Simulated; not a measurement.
# SbAs (honeycomb monolayer): band gap by G0W0 on PBEsol, part 2 of 2

How far does one-shot GW move the PBEsol gap of SbAs (honeycomb monolayer)?

PBEsol, then G0W0 on it, plane waves, PAW. Known limits of the many-body steps: not at the basis limit; coarse mesh for a sheet; no spin-orbit coupling.

So far. Step 2 (The PBEsol band structure): The gap is indirect, with the least direct gap 0.58 eV higher.

## 3. The quasiparticle correction

Now the one-shot GW correction: screening in the RPA, then the self-energy of the levels asked for. This step takes PAW set soft_1 files.

This step: G0W0 on PBEsol, plane waves, PAW; PAW set soft_1.

Contents of input.yaml:

```yaml
crystal:
  lattice:
    - [3.7728062046, 0.0, 0.0]
    - [-1.8864031023, 3.2673460168, 0.0]
    - [0.0, 0.0, 26.2]
  atoms:
    - { symbol: As, position: [0.3333333333, 0.6666666667, 0.5288420073] }
    - { symbol: Sb, position: [0.6666666667, 0.3333333333, 0.4711579927] }
  periodic: [true, true, false]
kpoints:
  mp_grid: { grid: [6, 6, 1] }
hamiltonian:
  xc: pbesol
  pseudopotentials: { kind: paw, paw: { folder: soft_1 }, xc_functional: pbe }
scf:
  occupations: { method: fixed }
  convergence: { dr2_threshold: 1.0e-10 }
gw:
  n_empty_bands: 476
  ecut_chi: 75.0
  qp_bands: [v2, c2]
  qp_kpoints: band_edges
  screening: { model: contour_deformation }
```

On the command line:

```console
$ dft run input.yaml --threads 8 --pin off --max-ram 17510MiB --backend cpu --events-out ev --progress --plain --runs-dir out
```

Numbers of over 12 decimals in the logs are rounded to 6 here.

The log of the run:

```text
[...]
Crystal: 2 atoms, lattice volume = 322.969 Å³
Basis set: ecut = 420 eV, 6315 PW (Γ)
Bands: 19, of which v1, the nominal top of the filled ones, is band 15 counted from 1 (14 counted from 0)
Symmetry: 6 space group operations
[...]
k-points: 7 of 36 (time reversal used)
[...]
SCF iter  11: F=-11220.877028 eV  HF=-11220.877028 eV  |F-HF|=1.82e-12  |Δ(HF+E_count)|=  6.91e-11  Δρ=1.14e-7  dr2=5.70e-11  ethr=1.00e-12  ⟨swp⟩=13.7  Hψ=847  notcnv=0
SCF 1 converged in 11 iterations: F = -11220.877028 eV  dr2 = 5.70e-11
[...]
NSCF: frozen V_eff on 7 k-points
G₀W₀ screening: q 1/7
[... further progress lines ...]
SCF converged after 11 iterations
Free energy (F): -11220.877028 eV
[...]
Internal energy: -11220.877028 eV  (E = F + TS)
E sigma→0 (E₀):  -11220.877028 eV
Fermi energy:    -5.019509 eV
[...]
--- Band table (eV; the first three rows and the last of 7) ---
  k-point 0: bands = [... 11 lower, -11.9793, -5.8651, -5.0195, -5.0195, -3.1341, -1.6432, -1.6432, -0.5611]
  k-point 1: bands = [... 11 lower, -11.9246, -7.1296, -5.7083, -5.6468, -2.9451, -1.2706 (-1.2706°), -1.1165, -0.1030]
  k-point 2: bands = [... 11 lower, -12.4318, -8.6232, -6.4889, -5.9566, -3.7145, -1.6316, -0.8600, 0.7355]
  k-point 6: bands = [... 11 lower, -13.6807, -9.2544, -7.2873, -6.8945, -3.5632, -1.3737, -0.6066, 2.2750]
  ° read free of the cell's end (the report's vacuum.weakly_bound_levels)
--- G₀W₀: contour deformation, 7 samples at zero and on the imaginary axis and 2 off it, 36 q-points, 476 empty bands' worth ---
  eigenvalues of the whole cell's RPA ε∞ on this k-mesh (on a slab, of 1 + 4πα/V) = 1.1522, 4.1561, 4.1561; static W/v taken at q = 0 is 0.466910
  gw.qp_kpoints: band_edges: 7 of 7 stored k-points solved, in 1 pass; an edge of the gap read off the rows below is read off those points alone
    ik  band        ε_KS         Σx   Σc(E_QP)       V_xc       Z   E_QP_lin       E_QP  E_QP is
     0    14     -5.0195   -15.8277     0.7200   -14.7207  0.7269    -5.4109    -5.4065  root
     0    15     -5.0195   -15.8277     0.7200   -14.7207  0.7269    -5.4109    -5.4065  root
     0    16     -3.1341    -9.2713    -3.4852   -13.3691  0.7449    -2.5086    -2.5214  root
     0    17     -1.6432    -9.3665    -3.9058   -13.8292  0.6998    -1.0683    -1.0863  root
     1    14     -5.7083   -13.5378     1.2017   -11.7490  0.7112    -6.3093    -6.2954  root
     1    15     -5.6468   -15.6265     0.9244   -14.2855  0.7218    -6.0690    -6.0633  root
     1    16     -2.9451    -8.8318    -3.4073   -12.7652  0.7324    -2.4091    -2.4191  root
     1    17     -1.2706    -7.8800    -3.6487   -12.0166  0.7197    -0.7813    -0.7827  root
     2    14     -6.4889   -15.6339     1.2983   -13.8774  0.7116    -6.9557    -6.9470  root
     2    15     -5.9566   -14.6210     1.1660   -12.9425  0.7090    -6.4793    -6.4691  root
     2    16     -3.7145    -8.0315    -3.0403   -11.4853  0.7390    -3.2957    -3.3010  root
     2    17     -1.6316    -7.0333    -3.7882   -11.2439  0.7146    -1.2044    -1.2092  root
     3    14     -6.8142   -15.6655     1.4487   -13.7449  0.7058    -7.2946    -7.2861  root
     3    15     -6.7370   -14.3805     1.4533   -12.4046  0.6943    -7.2759    -7.2595  root
     3    16     -3.3711    -8.3442    -3.2777   -12.0682  0.7339    -2.9181    -2.9247  root
     3    17     -2.3112    -7.1920    -3.3917   -10.9682  0.7211    -1.9218    -1.9267  root
     4    14     -7.1913   -15.0841     1.4364   -13.1997  0.6937    -7.6470    -7.6393  root
     4    15     -5.6415   -14.3444     1.1267   -12.6785  0.7129    -6.1916    -6.1807  root
     4    16     -2.6283    -8.2789    -3.2960   -12.0227  0.7261    -2.1721    -2.1806  root
     4    17     -1.8508    -8.4117    -3.7690   -12.6956  0.7154    -1.3223    -1.3359  root
     5    14     -7.7407   -15.0082     1.9157   -12.6024  0.6781    -8.2444    -8.2309  root
     5    15     -6.3466   -14.8157     1.3265   -12.9761  0.7027    -6.8712    -6.8597  root
     5    16     -2.9072    -7.8417    -3.2473   -11.5070  0.7253    -2.4827    -2.4892  root
     5    17     -1.8816    -7.5531    -3.6716   -11.6755  0.7184    -1.4261    -1.4309  root
     6    14     -7.2873   -15.2134     1.8283   -12.9189  0.6678    -7.7644    -7.7535  root
     6    15     -6.8945   -14.9781     1.5679   -12.8769  0.6938    -7.4431    -7.4278  root
     6    16     -3.5632    -7.4038    -3.0984   -10.9033  0.7332    -3.1570    -3.1621  root
     6    17     -1.3737    -7.3216    -3.8810   -11.6177  0.6866    -0.9500    -0.9586  root
```

It took 2.7 min on 8 threads of Arm Neoverse V1, shared host; peak memory 7.4 GiB; 21 min of CPU time.

This step gave:

```
bands summed                                 : 491
plane waves in the screening matrix          : 499
q-points in the mesh                         : 36
G0W0 gap on the mesh                         : 2.106 eV
k of the valence top                         : 0, 0, 0
k of the conduction bottom                   : 0, 0.3333, 0
starting gap on the mesh                     : 1.305 eV
Z at the valence top                         : 0.7269
Z at the conduction bottom                   : 0.7390
least direct G0W0 gap on the computed points : 2.885 eV
```

The gap on the mesh goes from 1.31 eV to 2.11 eV, a correction of +0.80 eV. Between the two edge states, bare exchange in place of the xc potential would open the gap by 4.56 eV, and correlation takes back 3.76 eV.

Limits: finite bands, cutoff and mesh; coarse mesh for a sheet; no spin-orbit coupling. v1 is the top filled band, c1 the lowest empty one. Levels before and after the correction, in eV, zero at the valence-band top of each column:

```csv
,conduction bottom,valence top
Kohn-Sham,1.31,0.00
G0W0,2.11,0.00
```

```csv
,level,occupation,energy (eV)
Kohn-Sham,Γ v2-v1,2,0.000
Kohn-Sham,Γ c1,0,1.885
Kohn-Sham,Γ c2,0,3.376
Kohn-Sham,(0 0.333 0) v2,2,-1.469
Kohn-Sham,(0 0.333 0) v1,2,-0.937
Kohn-Sham,(0 0.333 0) c1,0,1.305
Kohn-Sham,(0 0.333 0) c2,0,3.388
G0W0,Γ v2-v1,2,0.000
G0W0,Γ c1,0,2.885
G0W0,Γ c2,0,4.320
G0W0,(0 0.333 0) v2,2,-1.540
G0W0,(0 0.333 0) v1,2,-1.063
G0W0,(0 0.333 0) c1,0,2.106
G0W0,(0 0.333 0) c2,0,4.197
```

The parts of the quasiparticle energy at the two band edges (eV; QP = start + Σx + Σc − Vxc):

```csv
run,edge,start,Σx,Σc,Vxc,Z,QP
G0W0,valence top,-5.02,-15.83,0.72,-14.72,0.73,-5.41
G0W0,conduction bottom,-3.71,-8.03,-3.04,-11.49,0.74,-3.30
```

## 4. Spin-orbit coupling

Spin-orbit coupling can split or shift the edges; a non-collinear run measures by how much.

This step: DFT, PBEsol with spin-orbit coupling, plane waves, PAW; PAW set soft_1.

Contents of input.yaml:

```yaml
crystal:
  lattice:
    - [3.7728062046, 0.0, 0.0]
    - [-1.8864031023, 3.2673460168, 0.0]
    - [0.0, 0.0, 26.2]
  atoms:
    - { symbol: As, position: [0.3333333333, 0.6666666667, 0.5288420073] }
    - { symbol: Sb, position: [0.6666666667, 0.3333333333, 0.4711579927] }
  periodic: [true, true, false]
kpoints:
  mp_grid: { grid: [6, 6, 1] }
  band_path:
    path:
      - [0.0, 0.0, 0.0]
      - [0.5, 0.0, 0.0]
      - [0.3333333333, 0.3333333333, 0.0]
      - [0.0, 0.3333333333, 0.0]
    npoints: 1
hamiltonian:
  xc: pbesol
  pseudopotentials: { kind: paw_fr, paw: { folder: soft_1 }, xc_functional: pbe }
scf:
  occupations: { method: fixed }
  n_extra_bands: 8
magnetization:
  noncollinear: true
  spin_orbit: true
output:
  eigenvalues: true
```

The log of the run:

```text
[...]
non-collinear run that drives no moment, with spin-orbit: no starting moment large enough to seed its density (crystal.atoms[].spin), no starting occupations that ask for one, no magnetisation constraint and no magnetic field, so the semilocal B_xc is pinned to zero
Crystal: 2 atoms, lattice volume = 322.969 Å³
Basis set: ecut = 420 eV, 6315 PW (Γ)
Bands: 38, of which v1, the nominal top of the filled ones, is band 30 counted from 1 (29 counted from 0)
Symmetry: 6 space group operations + 6 with time reversal
[...]
k-points: 7 of 36 (time reversal used)
Projection manifold: j_resolved (fully-relativistic pseudo-atomic orbitals)
[...]
SCF iter   8: F=-11223.349955 eV  HF=-11223.349955 eV  |F-HF|=1.29e-10  |Δ(HF+E_count)|=   3.69e-7  Δρ=5.60e-6  dr2=6.54e-8  dr2_m=0.00e0 (ungated)  ethr=3.33e-10  |M|=0.00e0 ∫|m|=0.00e0 μB  |m|>n=0.0e0 m-floor=0.0e0 τ_xc=0.0e0  ⟨swp⟩=24.0  Hψ=2219  notcnv=0
SCF 1 converged in 8 iterations: F = -11223.349955 eV  dr2 = 6.54e-8
[...]
SCF converged after 8 iterations
Magnetization: |M| = 0.0000 μB,  M = (+0.0000, +0.0000, +0.0000) μB
Absolute magnetization: 0.0000 μB (∫|m|)
  site 0: m = (+0.0000, +0.0000, +0.0000) μB, |m| = 0.0000 μB  (R = 1.09 Å)
  site 1: m = (+0.0000, +0.0000, +0.0000) μB, |m| = 0.0000 μB  (R = 1.09 Å)
Free energy (F): -11223.349955 eV
[...]
Internal energy: -11223.349955 eV  (E = F + TS)
E sigma→0 (E₀):  -11223.349955 eV
Fermi energy:    -4.842931 eV
[...]
--- Band table (eV; the first three rows and the last of 7) ---
  k-point 0: bands = [... 26 lower, -5.1425, -5.1425, -4.8429, -4.8429, -3.1606, -3.1606, -1.8592 (-1.8592°), -1.8592 (-1.8592°), ... 4 higher]
  k-point 1: bands = [... 26 lower, -5.8567, -5.7919, -5.5296, -5.5287, -2.9764, -2.9500, -1.3842 (-1.3842°), -1.2373 (-1.2373°), ... 4 higher]
  k-point 2: bands = [... 26 lower, -6.5537, -6.5170, -5.9529, -5.8891, -3.7452, -3.6814, -1.6744, -1.6018, ... 4 higher]
  k-point 6: bands = [... 26 lower, -7.3945, -7.2069, -6.9189, -6.8553, -3.6001, -3.5235, -1.4526, -1.2937, ... 4 higher]
  ° read free of the cell's end (the report's vacuum.weakly_bound_levels)
```

It took 5.8 s on 8 threads; peak memory 1.5 GiB; 41 s of CPU time.

Numbers from this step:

| Property | Result |
| --- | --- |
| gap | 1.098 eV |
| valence top at | Γ |
| conduction bottom at | k = (0.000, 0.333, 0.000) |
| least direct gap | 1.682 eV |
| cell height | 26.2 Å |
| thickness between outer atoms | 1.511 Å |
| ionisation potential (top face) | 5.000 eV |
| electron affinity (top face) | 3.902 eV |

The gap stands −0.21 eV against PBEsol.

With spin-orbit coupling the PBEsol gap goes from 1.305 eV to 1.098 eV, a change of −0.207 eV, read at the same corners and edge points and on the mesh. Added to the G0W0 gap, 2.106 eV, it gives 1.898 eV.

## 5. Summary of results

| Property | Result |
| --- | --- |
| PBEsol gap | 1.30 eV, indirect |
| G0W0 gap on the mesh | 2.11 eV, from k = Γ to k = (0.000, 0.333, 0.000) |
| with the spin-orbit change | 1.90 eV |
| GW settings | 6×6×1 mesh, 476 empty bands, screening to 75 eV, PAW set soft_1 files |
| known limits | not at the basis limit; coarse mesh for a sheet |

In words: The correction moves the gap on the mesh from 1.31 eV to 2.11 eV (+0.80 eV): the valence edge shifts by −0.39 eV and the conduction edge by +0.41 eV on the run's own scale; in a sheet such absolute shifts are far from their band limit. Z is 0.73 and 0.74 at the edges, as usual for well-defined quasiparticles. The GW step took 2.7 min, about 79 times the 2.1 s of the PBEsol step. The run is at finite bands, cutoff and mesh; with a second rung (207 bands and 41 eV gave 1.93 eV, 491 bands and 75 eV 2.11 eV), a line in one over the bands estimates the limit at 2.23 eV on this mesh. The mesh in the plane is coarse for a sheet; gap and any exciton binding can still move on denser ones.

[Paths, hosts, dates, memory and timing lines, banners, echoed tables and standing remarks are left out of the program output.]

[Logs are printed without paths, hosts, clocks, repeated set-up lines and the standing remarks that a program may print on its own settings, such as how far it seeks lower states.]

[Runs of the session that timed out or met a known fault of the program may be left out.]

[Cells called generated may have been cut or substituted from an entry of the Crystallography Open Database or the Materials Project.]

[Hosts, paths, dates, database ids (printed as entryN), source tags and the programs' standing remarks are cut or masked in the printed files.]
